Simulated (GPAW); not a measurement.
**Si/Rh(110) in an electric field**

Aim: the dipole that a field along the normal induces in Si/Rh(110).

Method: GPAW, PAW setups; slab in vacuum, relaxation, in the first sound run; inputs show where later runs differ, in GPAW 26.7.0.

## (1) Set-up

The cell holds 6 atoms: 5 Rh and 1 Si. Its edges and angles: a = 3.800 Å, b = 2.687 Å, c = 23.231 Å, α = 90.0°, β = 90.0°, γ = 90.0°. Vacuum lies along c.

## (2) Relaxing the atoms

Forces are removed first; all later runs use this geometry. The lowest 3 atoms are held at bulk positions and keep their forces.

File run.py:

```python
import json
import numpy as np
from ase import Atoms
from ase.constraints import FixAtoms
from ase.optimize import BFGS
from gpaw import GPAW, PW

slab = Atoms(
    ['Rh', 'Rh', 'Rh', 'Rh', 'Rh', 'Si'],
    positions=[
        [0.00000, 0.00000, 8.00000],
        [1.90000, 1.34350, 9.34350],
        [0.00000, 0.00000, 10.68701],
        [1.90000, 1.34350, 12.03051],
        [0.00000, 0.00000, 13.37401],
        [1.90000, 0.00000, 15.23062]],
    cell=[[3.8, 0.0, 0.0], [0.0, 2.68701, 0.0], [0.0, 0.0, 23.23062]],
    pbc=[True, True, False])

slab.calc = GPAW(mode=PW(400), xc='PBE', kpts={'size': (8, 12, 1), 'gamma': True},
                 occupations={'name': 'fermi-dirac', 'width': 0.1}, nbands='200%',
                 convergence={'density': 1e-05}, maxiter=200,
                 poissonsolver={'dipolelayer': 'xy'},
                 symmetry={'tolerance': 1e-3, 'extra_ids': [1, 1, 1, 0, 0, 0]}, txt='slab.txt')
result = {}
slab.set_constraint(FixAtoms([0, 1, 2]))
path = []
opt = BFGS(slab, maxstep=0.2)
opt.attach(lambda: path.append((slab.get_potential_energy(), slab.positions.tolist(), slab.get_forces().tolist())))
result['relaxed'] = bool(opt.run(fmax=0.03, steps=40))
result['path'] = path
energy = slab.get_potential_energy()
fermi = slab.calc.get_fermi_level()
v = slab.calc.get_electrostatic_potential().mean((0, 1)) - fermi
n = slab.calc.get_pseudo_density().mean((0, 1))
L = slab.cell[2, 2]
z = np.arange(len(v)) * L / len(v)
low, high = slab.positions[:, 2].min(), slab.positions[:, 2].max()
below, above = np.interp([low - 5.8, high + 5.8], z, v)
slopes = [np.interp(x, z, np.gradient(v, z)) for x in (low - 5.8, high + 5.8)]
eps = np.array([[slab.calc.get_eigenvalues(k, s) for k in range(len(slab.calc.get_ibz_k_points()))]
                for s in range(slab.calc.get_number_of_spins())]) - fermi
top, bottom = eps[eps < 0].max(), eps[eps > 0].min()
dipole = slab.get_dipole_moment()[2]
print(f'energy {energy:.4f} eV, Fermi level {fermi:.4f} eV, dipole {dipole:.5f} e A')
print(f'potential 5.8 A off the faces, from the Fermi level: lower {below:.4f} eV, upper {above:.4f} eV')
print(f'slope of the potential there: lower {slopes[0]:.5f}, upper {slopes[1]:.5f} eV/A')
print(f'nearest levels on the mesh: {top:.4f} and {bottom:.4f} eV')
print('magnetic moment', round(slab.get_magnetic_moment(), 3))
result.update(energy=energy, fermi=fermi, dipole=dipole, below=below, above=above, slopes=slopes, edges=[top, bottom],
              z=z.tolist(), v=v.tolist(), n=n.tolist(), positions=slab.positions.tolist(),
              forces=slab.get_forces(apply_constraint=False).tolist(), moments=slab.get_magnetic_moments().tolist())
json.dump(result, open('result.json', 'w'))
```

On the command line:

```bash
OMP_NUM_THREADS=1 OPENBLAS_NUM_THREADS=1 python run.py
```

Output:

```text
Step          Energy          fmax
BFGS:    0      -39.263641        1.807391
BFGS:    1      -39.345973        1.757635
BFGS:    2      -39.778297        0.929261
BFGS:    3      -39.810919        0.870430
BFGS:    4      -39.830283        0.417154
BFGS:    5      -39.834975        0.387246
BFGS:    6      -39.887515        0.478051
BFGS:    7      -39.891485        0.382062
BFGS:    8      -39.895794        0.298818
BFGS:    9      -39.904103        0.128249
BFGS:   10      -39.905591        0.055898
BFGS:   11      -39.905770        0.005030
energy -39.7605 eV, Fermi level 0.9450 eV, dipole -0.00224 e A
potential 5.8 A off the faces, from the Fermi level: lower 4.6052 eV, upper 4.6415 eV
slope of the potential there: lower -0.00001, upper 0.00008 eV/A
nearest levels on the mesh: -0.0034 and 0.0030 eV
magnetic moment 0.0
```

The job ended after 83 min (1 thread of Arm Neoverse V1, shared host; peak memory 0.41 GiB).

The steps of the relaxation:

```tsv
step	energy less that of the first step (eV)	largest force (eV/Å)
1	0.0000	1.8074
2	-0.0817	1.7576
3	-0.5123	0.9293
4	-0.5447	0.8704
5	-0.5645	0.4172
6	-0.5694	0.3872
7	-0.6273	0.4781
8	-0.6304	0.3821
9	-0.6345	0.2988
10	-0.6426	0.1282
11	-0.6444	0.0559
12	-0.6449	0.0050
```

The atoms that moved most (Å):

```tsv
atom	dx	dy	dz	length
Si6	0.000	0.000	-0.509	0.509
Rh4	0.000	0.000	0.051	0.051
Rh5	0.000	0.000	0.051	0.051
```

Final coordinates:

```
Rh Si
1.0
     3.80000    0.00000    0.00000
     0.00000    2.68701    0.00000
     0.00000    0.00000   23.23062
Rh Si
5 1
Direct
  0.00000 0.00000 0.34437
  0.50000 0.50000 0.40221
  0.00000 0.00000 0.46004
  0.50000 0.50000 0.52009
  0.00000 0.00000 0.57791
  0.50000 0.00000 0.63370
```

This step gave:

```
dipole along the normal                    : -0.002238 e·Å
levels nearest the Fermi level on the mesh : -0.003406, 0.003029 eV from the Fermi level
upper work function                        : 4.641 eV
lower work function                        : 4.605 eV
```

The electrostatic potential energy of an electron (without an applied field's), less the Fermi level, planar mean oscillates, so the rows of the table below give means over windows of 1.34 Å about each position, cut where the curve ends. Its maxima inside the range that stand out by 2 % of the span (Å: eV): 8.7: -7.84, 10.0: -8.21, 11.4: -7.29, 12.8: -8.25, 14.1: -7.87. Its minima: 8.1: -14.5, 9.4: -15.5, 10.6: -15.3, 12.0: -15.3, 13.4: -15.6, 14.7: -11.8.

The electrostatic potential energy of an electron (without an applied field's), less the Fermi level, planar mean by z; means over each step:

```tsv
z (Å)	electrostatic potential energy of an electron (without an applied field's), less the Fermi level, planar mean (eV)
0.67	4.61
2.01	4.61
3.35	4.60
4.69	4.59
6.03	4.26
7.37	-4.24
8.71	-11.4
10.05	-11.8
11.39	-11.1
12.73	-11.8
14.07	-10.9
15.41	-2.44
16.75	4.37
18.09	4.63
19.43	4.64
20.77	4.64
22.11	4.64
```

The pseudo valence density, planar mean oscillates, so the rows of the table below give means over windows of 1.29 Å about each position, cut where the curve ends. Its maxima inside the range that stand out by 2 % of the span (Å: e/Å³): 8.0: 1.62, 9.2: 1.61, 10.8: 1.64, 12.0: 1.67, 13.3: 1.62. Its minima: 8.6: 0.632, 10.1: 0.643, 11.4: 0.570, 12.7: 0.624.

Pseudo valence density, planar mean against z; means over each step:

```tsv
z (Å)	pseudo valence density, planar mean (e/Å³)
3.23	1.0e-5
4.52	2.6e-4
5.80	0.00690
7.10	0.288
8.38	1.07
9.68	1.09
10.96	1.07
12.25	1.10
13.54	1.08
14.84	0.240
16.12	0.0494
17.41	0.00179
18.71	5.0e-5
```

The relaxation lowered the energy of the cell by 0.645 eV (energies extrapolated to zero smearing; the optimiser's log prints free energies). The largest force left on a free atom is 0.0050 eV/Å.

## (3) The slab's potential

With the geometry fixed, the planar mean of the potential gives the vacuum level on each side.

This step: GPAW, PAW setups; slab in vacuum (GPAW 26.7.0).

Edit run.py of step 2 so:

```diff
@@ -3,4 +3,2 @@
 from ase import Atoms
-from ase.constraints import FixAtoms
-from ase.optimize import BFGS
 from gpaw import GPAW, PW
@@ -13,5 +11,5 @@
         [0.00000, 0.00000, 10.68701],
-        [1.90000, 1.34350, 12.03051],
-        [0.00000, 0.00000, 13.37401],
-        [1.90000, 0.00000, 15.23062]],
+        [1.90000, 1.34350, 12.08198],
+        [0.00000, -0.00000, 13.42528],
+        [1.90000, -0.00000, 14.72121]],
     cell=[[3.8, 0.0, 0.0], [0.0, 2.68701, 0.0], [0.0, 0.0, 23.23062]],
@@ -23,10 +21,4 @@
                  poissonsolver={'dipolelayer': 'xy'},
-                 symmetry={'tolerance': 1e-3, 'extra_ids': [1, 1, 1, 0, 0, 0]}, txt='slab.txt')
+                 symmetry={'tolerance': 1e-3}, txt='slab.txt')
 result = {}
-slab.set_constraint(FixAtoms([0, 1, 2]))
-path = []
-opt = BFGS(slab, maxstep=0.2)
-opt.attach(lambda: path.append((slab.get_potential_energy(), slab.positions.tolist(), slab.get_forces().tolist())))
-result['relaxed'] = bool(opt.run(fmax=0.03, steps=40))
-result['path'] = path
 energy = slab.get_potential_energy()
```

Output:

```text
energy -39.7605 eV, Fermi level 0.9451 eV, dipole -0.00201 e A
potential 5.8 A off the faces, from the Fermi level: lower 4.6054 eV, upper 4.6412 eV
slope of the potential there: lower -0.00004, upper 0.00011 eV/A
nearest levels on the mesh: -0.0034 and 0.0030 eV
magnetic moment 0.0
```

Wall time 7.7 min (1 thread); peak memory 0.41 GiB.

This step gave:

```yaml
dipole_along_the_normal: -0.002013 e·Å
levels_nearest_the_fermi_level_on_the_mesh: -0.003396, 0.002966 eV from the Fermi level
```

The electrostatic potential energy of an electron (without an applied field's), less the Fermi level, planar mean oscillates, so the rows of the table below give means over windows of 1.34 Å about each position, cut where the curve ends. Its maxima inside the range that stand out by 2 % of the span (Å: eV): 8.7: -7.84, 10.0: -8.21, 11.4: -7.29, 12.8: -8.25, 14.1: -7.87. Its minima: 8.1: -14.5, 9.4: -15.5, 10.6: -15.3, 12.0: -15.3, 13.4: -15.6, 14.7: -11.8.

Electrostatic potential energy of an electron (without an applied field's), less the Fermi level, planar mean against z; means over each step:

z (Å), electrostatic potential energy of an electron (without an applied field's), less the Fermi level, planar mean (eV) and a bar from the least value:
```
     0.67        4.6 ##############################
     2.01        4.6 ##############################
     3.35        4.6 ##############################
     4.69        4.6 ##############################
     6.03        4.3 #############################
     7.37       -4.2 ##############
     8.71      -11.4 #
    10.05      -11.8 
    11.39      -11.1 #
    12.73      -11.8 
    14.07      -10.9 ##
    15.41       -2.4 #################
    16.75        4.4 ##############################
    18.09        4.6 ##############################
    19.43        4.6 ##############################
    20.77        4.6 ##############################
    22.11        4.6 ##############################
```

The pseudo valence density, planar mean oscillates, so the rows of the table below give means over windows of 1.29 Å about each position, cut where the curve ends. Its maxima inside the range that stand out by 2 % of the span (Å: e/Å³): 8.0: 1.62, 9.2: 1.61, 10.8: 1.64, 12.0: 1.67, 13.3: 1.62. Its minima: 8.6: 0.632, 10.1: 0.643, 11.4: 0.570, 12.7: 0.624.

Table of pseudo valence density, planar mean by z; means over each step:

```tsv
z (Å)	pseudo valence density, planar mean (e/Å³)
3.23	1.0e-5
4.52	2.6e-4
5.80	0.00690
7.10	0.288
8.38	1.07
9.68	1.09
10.96	1.07
12.25	1.10
13.54	1.08
14.84	0.240
16.12	0.0494
17.41	0.00179
18.71	5.0e-5
```

Force by atom:

```tsv
atom	x (eV/Å)	y (eV/Å)	z (eV/Å)	size
Rh1	0.000	0.000	0.608	0.608
Rh2	0.000	0.000	-0.571	0.571
Rh3	0.000	0.000	-0.037	0.037
Rh4	0.000	0.000	0.004	0.004
Rh5	0.000	0.000	-0.005	0.005
Si6	0.000	0.000	0.002	0.002
```

The potential is flat to 1.1e-4 eV/Å where it is read, so the vacuum is wide enough.

## (4) Field on

A uniform field along the normal polarises the slab; the atoms stay fixed, so this is the electronic response alone.

Edit run.py of step 3 so:

```diff
@@ -4,2 +4,3 @@
 from gpaw import GPAW, PW
+from gpaw.external import ConstantElectricField
 
@@ -21,2 +22,3 @@
                  poissonsolver={'dipolelayer': 'xy'},
+                 external=ConstantElectricField(-0.2, [0, 0, 1]),
                  symmetry={'tolerance': 1e-3}, txt='slab.txt')
```

Output:

```text
energy -39.7719 eV, Fermi level 0.9841 eV, dipole -0.11071 e A
potential 5.8 A off the faces, from the Fermi level: lower 3.5767 eV, upper 5.5385 eV
slope of the potential there: lower -0.00002, upper 0.00013 eV/A
nearest levels on the mesh: -0.0038 and 0.0029 eV
magnetic moment 0.0
```

Wall time 11 min (1 thread); peak memory 0.55 GiB.

Numbers from this step:

```
dipole along the normal                                         : -0.1107 e·Å
levels nearest the Fermi level on the mesh                      : -0.003801, 0.002890 eV from the Fermi level
potential below the slab, the applied field's own ramp left out : 3.577 eV from the Fermi level
potential above the slab, the applied field's own ramp left out : 5.538 eV from the Fermi level
```

The electrostatic potential energy of an electron (without an applied field's), less the Fermi level, planar mean oscillates, so the rows of the table below give means over windows of 1.4 Å about each position, cut where the curve ends. Its maxima inside the range that stand out by 2 % of the span (Å: eV): 8.7: -8.42, 10.0: -8.53, 11.4: -7.34, 12.8: -8.01, 14.2: -7.37, 22.8: 5.54. Its minima: 8.1: -15.2, 9.4: -15.9, 10.6: -15.5, 12.0: -15.2, 13.4: -15.2, 14.7: -11.1.

The electrostatic potential energy of an electron (without an applied field's), less the Fermi level, planar mean by z; means over each step:

```tsv
z (Å)	electrostatic potential energy of an electron (without an applied field's), less the Fermi level, planar mean (eV)
0.70	3.71
2.10	3.58
3.50	3.58
4.90	3.56
6.30	2.90
7.70	-8.69
9.10	-12.0
10.50	-11.8
11.90	-11.2
13.30	-11.4
14.70	-7.67
16.10	3.88
17.50	5.50
18.90	5.54
20.30	5.54
21.70	5.54
23.10	5.41
```

Force by atom:

```tsv
atom	x (eV/Å)	y (eV/Å)	z (eV/Å)	size
Rh1	0.000	0.000	0.615	0.615
Rh2	0.000	0.000	-0.570	0.570
Rh3	0.000	0.000	-0.047	0.047
Rh4	0.000	0.000	0.009	0.009
Rh5	0.000	0.000	-0.004	0.004
Si6	0.000	0.000	0.003	0.003
```

The dipole is now -0.111 e Å, against -0.0020 in the run without a field.

## (5) In a field

Edit run.py of step 4 so:

```diff
@@ -22,3 +22,3 @@
                  poissonsolver={'dipolelayer': 'xy'},
-                 external=ConstantElectricField(-0.2, [0, 0, 1]),
+                 external=ConstantElectricField(-0.1, [0, 0, 1]),
                  symmetry={'tolerance': 1e-3}, txt='slab.txt')
```

Output:

```text
energy -39.7635 eV, Fermi level 0.9654 eV, dipole -0.05627 e A
potential 5.8 A off the faces, from the Fermi level: lower 4.0907 eV, upper 5.0878 eV
slope of the potential there: lower -0.00002, upper 0.00012 eV/A
nearest levels on the mesh: -0.0036 and 0.0027 eV
magnetic moment 0.0
```

The job ended after 11 min (1 thread; peak memory 0.55 GiB).

Numbers from this step:

```yaml
dipole_along_the_normal: -0.05627 e·Å
levels_nearest_the_fermi_level_on_the_mesh: -0.003563, 0.002673 eV from the Fermi level
potential_below_the_slab_the_applied_field_s_own_ramp_left_out: 4.091 eV from the Fermi level
potential_above_the_slab_the_applied_field_s_own_ramp_left_out: 5.088 eV from the Fermi level
```

The electrostatic potential energy of an electron (without an applied field's), less the Fermi level, planar mean oscillates, so the rows of the table below give means over windows of 1.34 Å about each position, cut where the curve ends. Its maxima inside the range that stand out by 2 % of the span (Å: eV): 8.7: -8.13, 10.0: -8.37, 11.4: -7.31, 12.8: -8.13, 14.1: -7.62. Its minima: 8.1: -14.8, 9.4: -15.7, 10.6: -15.4, 12.0: -15.2, 13.4: -15.4, 14.7: -11.4.

The electrostatic potential energy of an electron (without an applied field's), less the Fermi level, planar mean by z; means over each step:

```tsv
z (Å)	electrostatic potential energy of an electron (without an applied field's), less the Fermi level, planar mean (eV)
0.67	4.16
2.01	4.09
3.35	4.09
4.69	4.08
6.03	3.76
7.37	-4.66
8.71	-11.7
10.05	-11.9
11.39	-11.1
12.73	-11.6
14.07	-10.7
15.41	-2.07
16.75	4.81
18.09	5.08
19.43	5.09
20.77	5.09
22.11	5.09
```

Force by atom:

```tsv
atom	x (eV/Å)	y (eV/Å)	z (eV/Å)	size
Rh1	0.000	0.000	0.607	0.607
Rh2	0.000	0.000	-0.573	0.573
Rh3	0.000	0.000	-0.045	0.045
Rh4	0.000	0.000	0.004	0.004
Rh5	0.000	0.000	-0.007	0.007
Si6	0.000	0.000	0.001	0.001
```

The dipole is now -0.0563 e Å, against -0.0020 in the run without a field.

## (6) Field on

Edit run.py of step 5 so:

```diff
@@ -22,3 +22,3 @@
                  poissonsolver={'dipolelayer': 'xy'},
-                 external=ConstantElectricField(-0.1, [0, 0, 1]),
+                 external=ConstantElectricField(-0.05, [0, 0, 1]),
                  symmetry={'tolerance': 1e-3}, txt='slab.txt')
```

Output:

```text
energy -39.7613 eV, Fermi level 0.9553 eV, dipole -0.02922 e A
potential 5.8 A off the faces, from the Fermi level: lower 4.3473 eV, upper 4.8649 eV
slope of the potential there: lower -0.00003, upper 0.00012 eV/A
nearest levels on the mesh: -0.0035 and 0.0030 eV
magnetic moment 0.0
```

Run time: 11 min. Hardware: 1 thread; peak memory 0.56 GiB.

## (7) In a field

Edit run.py of step 6 so:

```diff
@@ -22,3 +22,3 @@
                  poissonsolver={'dipolelayer': 'xy'},
-                 external=ConstantElectricField(-0.05, [0, 0, 1]),
+                 external=ConstantElectricField(0.05, [0, 0, 1]),
                  symmetry={'tolerance': 1e-3}, txt='slab.txt')
```

Output:

```text
energy -39.7611 eV, Fermi level 0.9346 eV, dipole 0.02515 e A
potential 5.8 A off the faces, from the Fermi level: lower 4.8642 eV, upper 4.4182 eV
slope of the potential there: lower -0.00004, upper 0.00011 eV/A
nearest levels on the mesh: -0.0033 and 0.0031 eV
magnetic moment 0.0
```

Wall time 11 min (1 thread); peak memory 0.55 GiB.

The electrostatic potential energy of an electron (without an applied field's), less the Fermi level, planar mean oscillates, so the rows of the table below give means over windows of 1.34 Å about each position, cut where the curve ends. Its maxima inside the range that stand out by 2 % of the span (Å: eV): 8.7: -7.70, 10.0: -8.13, 11.4: -7.28, 12.8: -8.31, 14.1: -7.99. Its minima: 8.1: -14.3, 9.4: -15.4, 10.6: -15.3, 12.0: -15.3, 13.4: -15.7, 14.7: -11.9.

The electrostatic potential energy of an electron (without an applied field's), less the Fermi level, planar mean by z; means over each step:

z (Å), electrostatic potential energy of an electron (without an applied field's), less the Fermi level, planar mean (eV) and a bar from the least value:
```
     0.67        4.8 ##############################
     2.01        4.9 ##############################
     3.35        4.9 ##############################
     4.69        4.9 ##############################
     6.03        4.5 #############################
     7.37       -4.0 ##############
     8.71      -11.2 #
    10.05      -11.7 
    11.39      -11.0 #
    12.73      -11.8 
    14.07      -11.0 #
    15.41       -2.6 #################
    16.75        4.2 #############################
    18.09        4.4 #############################
    19.43        4.4 #############################
    20.77        4.4 #############################
    22.11        4.4 #############################
```

## (8) Field on

Edit run.py of step 7 so:

```diff
@@ -22,3 +22,3 @@
                  poissonsolver={'dipolelayer': 'xy'},
-                 external=ConstantElectricField(0.05, [0, 0, 1]),
+                 external=ConstantElectricField(0.1, [0, 0, 1]),
                  symmetry={'tolerance': 1e-3}, txt='slab.txt')
```

Output:

```text
energy -39.7630 eV, Fermi level 0.9236 eV, dipole 0.05233 e A
potential 5.8 A off the faces, from the Fermi level: lower 5.1236 eV, upper 4.1959 eV
slope of the potential there: lower -0.00005, upper 0.00012 eV/A
nearest levels on the mesh: -0.0032 and 0.0031 eV
magnetic moment 0.0
```

The job ended after 13 min (1 thread; peak memory 0.55 GiB).

The electrostatic potential energy of an electron (without an applied field's), less the Fermi level, planar mean oscillates, so the rows of the table below give means over windows of 1.34 Å about each position, cut where the curve ends. Its maxima inside the range that stand out by 2 % of the span (Å: eV): 2.2: 5.12, 8.7: -7.55, 10.0: -8.05, 11.4: -7.27, 12.8: -8.37, 14.1: -8.12. Its minima: 8.1: -14.1, 9.4: -15.3, 10.6: -15.2, 12.0: -15.3, 13.4: -15.8, 14.7: -12.1.

Electrostatic potential energy of an electron (without an applied field's), less the Fermi level, planar mean against z; means over each step:

z (Å), electrostatic potential energy of an electron (without an applied field's), less the Fermi level, planar mean (eV) and a bar from the least value:
```
     0.67        5.1 ##############################
     2.01        5.1 ##############################
     3.35        5.1 ##############################
     4.69        5.1 ##############################
     6.03        4.8 #############################
     7.37       -3.8 ##############
     8.71      -11.1 #
    10.05      -11.6 
    11.39      -11.0 #
    12.73      -11.9 
    14.07      -11.2 #
    15.41       -2.8 ################
    16.75        3.9 ############################
    18.09        4.2 ############################
    19.43        4.2 ############################
    20.77        4.2 ############################
    22.11        4.2 ############################
```

The dipole is now 0.0523 e Å, against -0.0020 in the run without a field.

(Part 1 of 2 ends here.)

[Logs are printed without paths, hosts, clocks, repeated set-up lines and the standing remarks that a program may print on its own settings, such as how far it seeks lower states.]

[Hosts, paths, dates, database ids (printed as entryN), source tags and the programs' standing remarks are cut or masked in the printed files.]
